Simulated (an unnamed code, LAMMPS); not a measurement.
# Gaps and forces of glassy 74TiO2-26ZrO2 (mol %) (105 atoms) up the ladder of functionals, part 2 of 2

Aim: see how levels and forces of glassy 74TiO2-26ZrO2 (mol %) (105 atoms) change from semilocal to hybrid functionals, and at what cost.

unnamed code; Kohn-Sham DFT, PBE, PAW (set soft_2), plane waves.

The cell: 26 Ti, 9 Zr and 70 O. The quench rate of 50 K/ps far exceeds what a furnace or splat quench reaches. The network of bonds at the start is that of the classical potential that made the cell. The Brillouin zone is sampled at Γ only, in a cell whose shortest periodic width is 11 Å.

So far. Step 8 (Functional PBEsol): Forces differ from the reference by 68 meV/Å r.m.s., 13 % of their size; the pressure by -5.1 GPa and the gap by -0.0095 eV. Step 9 (Other settings): Forces differ from the reference by 0.014 meV/Å r.m.s., 0.0025 % of their size. It took 46 s and 12 cycles; the reference's time can't be set against it, since the two runs asked for unlike analyses.

**11. What the reference run shows**

With the settings judged, the reference run is read for its physics.

Neighbours are counted within 2.68 Å (O-Ti), 2.82 Å (O-Zr).

Length of the force by element and coordination:

| element | coordination | atoms | mean length of the force (eV/Å) | spread | least | most |
| --- | --- | --- | --- | --- | --- | --- |
| O | all | 70 | 0.792 | 0.336 | 0.0704 | 1.58 |
| O | 2 | 25 | 0.814 | 0.340 | 0.357 | 1.58 |
| O | 3 | 43 | 0.780 | 0.334 | 0.0704 | 1.41 |
| O | 4 | 2 | 0.758 | 0.296 | 0.462 | 1.05 |
| Ti | all | 26 | 0.890 | 0.432 | 0.238 | 1.76 |
| Ti | 4 | 6 | 0.864 | 0.420 | 0.238 | 1.56 |
| Ti | 5 | 14 | 0.920 | 0.423 | 0.409 | 1.76 |
| Ti | 6 | 6 | 0.844 | 0.460 | 0.238 | 1.63 |
| Zr | all | 9 | 1.23 | 0.507 | 0.262 | 2.02 |
| Zr | 6 | 6 | 1.29 | 0.593 | 0.262 | 2.02 |
| Zr | 7 | 3 | 1.12 | 0.223 | 0.928 | 1.44 |

Löwdin charges by element and coordination (they lack the spilled electrons, 0.029 e an atom on average):

| element | coordination | atoms | mean charge (e) | spread | least | most |
| --- | --- | --- | --- | --- | --- | --- |
| O | all | 70 | -0.642 | 0.0456 | -0.711 | -0.535 |
| O | 2 | 25 | -0.595 | 0.0312 | -0.663 | -0.535 |
| O | 3 | 43 | -0.666 | 0.0288 | -0.711 | -0.598 |
| O | 4 | 2 | -0.691 | 0.007 | -0.698 | -0.684 |
| Ti | all | 26 | 1.34 | 0.0197 | 1.29 | 1.38 |
| Ti | 4 | 6 | 1.32 | 0.0141 | 1.29 | 1.33 |
| Ti | 5 | 14 | 1.34 | 0.0191 | 1.31 | 1.38 |
| Ti | 6 | 6 | 1.34 | 0.0199 | 1.30 | 1.36 |
| Zr | all | 9 | 1.47 | 0.0229 | 1.43 | 1.51 |
| Zr | 6 | 6 | 1.48 | 0.019 | 1.46 | 1.51 |
| Zr | 7 | 3 | 1.46 | 0.0233 | 1.43 | 1.48 |

Density of states as counts of states in windows of 1 eV (from the Fermi level), total and the larger projections:

| from (eV) | to (eV) | total | O p | Ti d | Zr d | O s |
| --- | --- | --- | --- | --- | --- | --- |
| -18 | -17 | 86.2 | 0.2 | 5.2 | 1.9 | 73.4 |
| -17 | -16 | 16.5 | 0.0 | 0.7 | 0.4 | 14.5 |
| -16 | -7 | 0.0 | 0.0 | 0.0 | 0.0 | 0.0 |
| -7 | -6 | 6.6 | 4.5 | 0.8 | 0.8 | 0.0 |
| -6 | -5 | 89.9 | 62.5 | 16.7 | 6.4 | 0.3 |
| -5 | -4 | 101.8 | 75.8 | 18.0 | 3.9 | 0.5 |
| -4 | -3 | 91.0 | 75.1 | 9.9 | 2.7 | 0.7 |
| -3 | -2 | 90.9 | 80.8 | 6.0 | 1.7 | 0.5 |
| -2 | -1 | 39.9 | 36.8 | 1.9 | 0.5 | 0.2 |
| -1 | 1 | 0.0 | 0.0 | 0.0 | 0.0 | 0.0 |
| 1 | 2 | 49.3 | 4.3 | 40.0 | 3.4 | 0.5 |
| 2 | 3 | 85.4 | 12.0 | 57.0 | 11.8 | 1.6 |

The curve was stored every 0.10 eV, coarse against its broadening of 0.08 eV, so these counts are rough.

Between -26 and -18 eV lie 37 more states.

The stored curve holds about 560 of the 840 electrons; the rest, give or take the few that broadening carries across the Fermi level, lie in deeper levels below its range.

The levels nearest the highest filled one (over half full), pooled over k-points and spins:

| level less the highest filled one (eV) | occupation |
| --- | --- |
| -0.293 | 2 |
| -0.268 | 2 |
| -0.226 | 2 |
| -0.167 | 2 |
| -0.0931 | 2 |
| 0 | 2 |
| 2.42 | 0 |
| 2.47 | 0 |
| 2.51 | 0 |
| 2.59 | 0 |
| 2.62 | 0 |
| 2.65 | 0 |

Valence density in the ac plane at fractional y = 0.189, with atoms of Ti and Zr and O within 0.2 Å of it. It is the smooth field of the valence electrons, not physical close to the nuclei.

Ten steps, logarithmic in the rise over the least value, from '_' (0.0 e/Å³) to '@' (9.2 e/Å³), each cell a mean:
```
++++==::::--==--::..______..::----==++++----::::..__..::--====
######++--======::..______....::==##@@%%**--::..______....--**
%%%%##++------::::........::----++%%@@@@##--..________..::==##
####**==::............::--==++++==**%%##++::..____..::----==**
==========--::..::--==----==++++------------::......::====----
::--**####++----**####**==------::....--==++++--::::::----::::
..==##@@@@##==++##%%%%##++::::......::==**####++--::::::::....
..--++####++--==**##%%##==------::..::--++****====--::::::....
..::======--::::==++++====**##**==::::--------------==++++--::
==******==::::::::....::++##@@%%**======--::::..::--**%%%%**==
**##%%%%**--::::........==**%%##++--======--::....--**%%%%**==
**##%%%%**--::....____..::--====::::::------::....::==****==--
--******==::..____________......____....::::....____..::::::..
..::------::....__........____________________________________
__..::--==--::::----::::....__________________________________
__..::--====--**%%%%**--....__..........______________________
____..::::--==##@@@@%%==......--==++==::..__....::::..________
________....--**%%%%##--....::++##%%##==::..::--====--..______
____________..--==++--..__..::++##%%##==::..::==++++==::..____
____________..--====--..____..--++++==::....::--====--::::....
..__________..--==++--..______..::::....____....::::::--====--
==..________..::----::..____..::::....__________....::++##%%**
==::________..........____..::----::............__..--**%%@@%%
==::......::::::::..______..--==--::::..::::::......::==**##**
```
Columns run along a (11.1 Å), rows up along c (11.1 Å). Atoms in or near the plane, at fractional coordinates: Ti at (0.28, 0.30), Ti at (0.60, 0.89), Zr at (0.03, 0.89), Zr at (0.32, 0.71), Zr at (0.08, 0.53), O at (0.89, 0.57), O at (0.94, 0.06), O at (0.12, 0.72), O at (0.46, 0.59).

Electrostatic potential energy in the ac plane at fractional y = 0.189, with atoms of Ti and Zr and O within 0.2 Å of it. With pseudopotentials it is smooth inside the atoms' cores, unlike the true potential.

Values in eV, 13 rows by 16 columns, each cell a mean:
```
-28 -14   6   6   8   8  12  12   0 -18  -8   9  13  13   9  -6
-44 -31   5  10   9  10  12   7  -9 -29 -21   6  13  13   8 -21
 -8  -5   3   8  -6 -10   4   2   6  -1   2   9  11  12   9   3
 11 -22 -28   0 -38 -44 -12  10  12  11  -4 -15   2   4  11  12
  6  -2   1   5 -16 -23  -3  -9   4   3   3   3  -1   0   1  10
-25 -40 -15   7   9   9   1 -29  -7  -7  -2   8  10  -4 -33  -5
-23 -38 -14   8  12  12  12  11   9   6   8  12  13  12   5   5
  6   3   6   8   5   7  11  13  12  12  13  13  13  13  13  11
 12  12   8  -6 -26 -16   7  12  12  12  13  13  13  12  12  12
 12  13  10  -5 -26 -17   7  11 -18 -13  12  12   7   7   8  10
 13  13  12  10   2   7  11  12  -1   1  11  11   5   3   6  10
 12  13  13  12   8  11  13  13  12  11  12  12  10   8  -5 -10
  7  10  11  10   8   8  12  12  11  10  11  13  13  12 -12 -23
```
Columns run along a (11.1 Å; values clipped at the 3rd and 97th percentile), rows up along c (11.1 Å). Atoms in or near the plane, at fractional coordinates: Ti at (0.28, 0.30), Ti at (0.60, 0.89), Zr at (0.03, 0.89), Zr at (0.32, 0.71), Zr at (0.08, 0.53), O at (0.89, 0.57), O at (0.94, 0.06), O at (0.12, 0.72), O at (0.46, 0.59).

Mean Löwdin charges: O -0.64, Ti +1.34, Zr +1.47 e (they miss 0.36 % of the electrons, so they add up to more than the cell's charge). The largest share in the top eV of filled states is O p (93 % of the projected weight), and in the lowest eV of empty states Ti d (81 % of the projected weight).

**12. Structure statistics**

Bonds and neighbours are counted at the geometry of the runs.

Density 3.85 g/cm³, 13.07 Å³ an atom.

g(r), total and by pair (bins of 0.2 Å):

| r (Å) | total | O-O | O-Ti | O-Zr | Ti-Ti | Ti-Zr | Zr-Zr |
| --- | --- | --- | --- | --- | --- | --- | --- |
| 1.70 | 0.79 | 0.00 | 2.40 | 0.00 | 0.00 | 0.00 | 0.00 |
| 1.90 | 2.06 | 0.00 | 6.25 | 0.00 | 0.00 | 0.00 | 0.00 |
| 2.10 | 1.47 | 0.00 | 1.33 | 8.98 | 0.00 | 0.00 | 0.00 |
| 2.30 | 0.36 | 0.00 | 0.56 | 1.55 | 0.00 | 0.00 | 0.00 |
| 2.50 | 0.42 | 0.83 | 0.14 | 0.00 | 0.00 | 0.00 | 0.00 |
| 2.70 | 1.26 | 2.80 | 0.04 | 0.00 | 0.00 | 0.00 | 0.00 |
| 2.90 | 1.15 | 2.38 | 0.14 | 0.31 | 0.18 | 0.00 | 0.00 |
| 3.10 | 0.96 | 1.81 | 0.28 | 0.09 | 0.50 | 0.47 | 0.00 |
| 3.30 | 0.98 | 0.95 | 0.63 | 0.24 | 1.90 | 3.21 | 9.70 |
| 3.50 | 0.93 | 0.70 | 0.68 | 0.28 | 4.35 | 2.30 | 0.00 |
| 3.70 | 1.02 | 0.73 | 1.19 | 0.82 | 1.55 | 2.55 | 0.94 |
| 3.90 | 0.95 | 0.73 | 1.14 | 1.38 | 0.54 | 1.38 | 0.85 |
| 4.10 | 0.98 | 0.74 | 1.35 | 1.28 | 0.68 | 0.14 | 1.63 |
| 4.30 | 1.10 | 0.63 | 1.92 | 1.41 | 0.35 | 0.24 | 0.00 |
| 4.50 | 1.05 | 0.62 | 1.63 | 1.47 | 0.79 | 0.58 | 0.00 |
| 4.70 | 1.08 | 0.86 | 1.19 | 1.46 | 1.39 | 0.96 | 1.21 |
| 4.90 | 1.01 | 1.08 | 0.73 | 1.73 | 0.88 | 0.89 | 0.00 |
| 5.10 | 1.06 | 1.27 | 0.86 | 0.94 | 0.99 | 0.90 | 1.07 |
| 5.30 | 1.04 | 1.42 | 0.71 | 0.62 | 0.63 | 1.50 | 0.00 |
| 5.50 | 0.96 | 1.25 | 0.66 | 0.66 | 1.06 | 1.01 | 0.44 |

Bonds by pair of elements; cutoffs follow the first minimum of g(r), held within bounds set by covalent radii, and pairs that aren't listed don't count as bonded:

| pair A-B | cutoff (Å) | bonds | mean length (Å) | spread (Å) | shortest (Å) | B about A | A about B |
| --- | --- | --- | --- | --- | --- | --- | --- |
| O-Ti | 2.68 | 130 | 1.93 | 0.173 | 1.74 | 1.86 | 5 |
| O-Zr | 2.82 | 57 | 2.16 | 0.101 | 2.02 | 0.814 | 6.33 |

How many atoms have how many bonded neighbours:

| element | mean | 2 | 3 | 4 | 5 | 6 | 7 |
| --- | --- | --- | --- | --- | --- | --- | --- |
| O | 2.67 | 25 | 43 | 2 | 0 | 0 | 0 |
| Ti | 5 | 0 | 0 | 6 | 14 | 6 | 0 |
| Zr | 6.33 | 0 | 0 | 0 | 0 | 6 | 3 |

First main peaks of g(r), for some of the pairs, lie near 2.8 Å (O-O), 1.9 Å (O-Ti), 2.1 Å (O-Zr), 3.5 Å (Ti-Ti), 3.4 Å (Ti-Zr) and 3.3 Å (Zr-Zr). Counting bonds as in the table, 61 % of O atoms have 3, 54 % of Ti atoms have 5 and 67 % of Zr atoms have 6 bonded neighbours.

The surroundings of Ti8, which has 4 bonded neighbours where the commonest count for Ti is 5, nearest first, numbered as they follow in the input and with coordinates relative to it.

| atom | x | y | z | distance (Å) | bonds | Löwdin charge (e) | Fx | Fy | Fz (eV/Å) |
| --- | --- | --- | --- | --- | --- | --- | --- | --- | --- |
| Ti8 | 0.00 | 0.00 | 0.00 | 0.00 | 4 | 1.33 | -0.39 | -0.66 | 0.08 |
| O95 | 1.30 | 0.72 | 0.98 | 1.78 | 3 | -0.67 | 0.81 | 0.33 | 0.38 |
| O68 | 0.61 | -0.40 | -1.63 | 1.78 | 2 | -0.57 | 0.32 | 0.58 | 0.29 |
| O88 | -1.63 | 0.83 | -0.33 | 1.86 | 3 | -0.70 | -0.55 | 0.67 | -0.12 |
| O74 | -0.80 | -1.74 | 0.31 | 1.94 | 3 | -0.64 | 0.40 | -0.47 | -1.03 |
| O42 | -1.17 | -0.22 | 2.45 | 2.73 | 2 | -0.62 | -0.23 | -0.84 | -0.70 |
| O71 | 1.05 | 2.83 | -0.65 | 3.09 | 2 | -0.61 | -0.13 | -0.53 | 1.26 |
| O41 | -1.53 | -1.64 | -2.26 | 3.18 | 4 | -0.68 | 0.81 | -0.63 | -0.25 |
| Ti3 | -1.33 | -2.05 | 2.04 | 3.18 | 6 | 1.35 | 0.32 | 1.49 | -0.59 |
| O105 | 2.77 | -1.63 | 0.37 | 3.24 | 3 | -0.68 | 0.36 | 0.53 | -0.45 |
| Ti12 | -2.68 | -0.17 | -1.94 | 3.32 | 5 | 1.33 | 1.34 | -0.11 | -0.66 |

The column of bonds counts only the pairs O-Ti within 2.68 Å, O-Zr within 2.82 Å; other neighbours, such as metal atoms beside each other in a compound, aren't counted, and periodic images can show an atom twice.

**13. Summary of results**

* free energy per atom: -1357.2281 eV/atom
* pressure: 1.853 GPa
* r.m.s. force component: 0.544 eV/Å
* gap (highest filled to lowest empty level): 2.425 eV
* wall time of the 7 DFT runs: 17 min

In words: In order of size, the gap is 2.37 eV (LDA), 2.42 eV (PBEsol), 2.42 eV (PBE), 2.75 eV (r2SCAN), 3.94 eV (HSE06) and 4.71 eV (PBE0). Among the changes of functional, dispersion, potentials or spin set against this reference, functional PBE0 moves the forces most, by 143 meV/Å r.m.s. (26 %). The gap changes by +1.52 eV with HSE06.

Between filled and empty levels lie 2.42 eV (at Γ alone); a semilocal functional tends to put such gaps too low. In a disordered cell it changes from sample to sample, and tail or defect levels can set it. Counting bonds as in the table, 61 % of O atoms have 3, 54 % of Ti atoms have 5 and 67 % of Zr atoms have 6 bonded neighbours.

Caveats: The geometry was minimised with a classical potential after classical dynamics and isn't relaxed at this level: its force components are 0.54 eV/Å r.m.s. The pressure of 1.9 GPa belongs to a cell and atoms that aren't relaxed at this level.

Measured cost of this study's runs, whether or not they are used above (Zr9Ti26O70, 105 atoms), on shared hosts:

| program | run | level | k-mesh | cutoff | hardware | runs | wall time |
| --- | --- | --- | --- | --- | --- | --- | --- |
| unnamed code | SCF and DOS | PBE | 1×1×1 | 420 eV | 4 threads of Intel Xeon Platinum 8488C (Sapphire Rapids) | 2 | 21 to 46 s each |
| unnamed code | SCF and DOS | HSE06 | 1×1×1 | 420 eV | 4 threads of Intel Xeon Platinum 8488C (Sapphire Rapids) | 1 | 7.4 min |
| unnamed code | SCF and DOS | r2SCAN | 1×1×1 | 500 eV | 4 threads of Intel Xeon Platinum 8488C (Sapphire Rapids) | 1 | 51 s |
| unnamed code | SCF and DOS | LDA | 1×1×1 | 420 eV | 4 threads of Intel Xeon Platinum 8488C (Sapphire Rapids) | 1 | 20 s |
| unnamed code | SCF and DOS | PBE0 | 1×1×1 | 420 eV | 4 threads of Intel Xeon Platinum 8488C (Sapphire Rapids) | 1 | 7.2 min |
| unnamed code | SCF and DOS | PBEsol | 1×1×1 | 420 eV | 4 threads of Intel Xeon Platinum 8488C (Sapphire Rapids) | 1 | 21 s |

[Logs are printed without paths, hosts, clocks, repeated set-up lines and the standing remarks that a program may print on its own settings, such as how far it seeks lower states.]

[Hosts, paths, dates, database ids (printed as entryN), source tags and the programs' standing remarks are cut or masked in the printed files.]
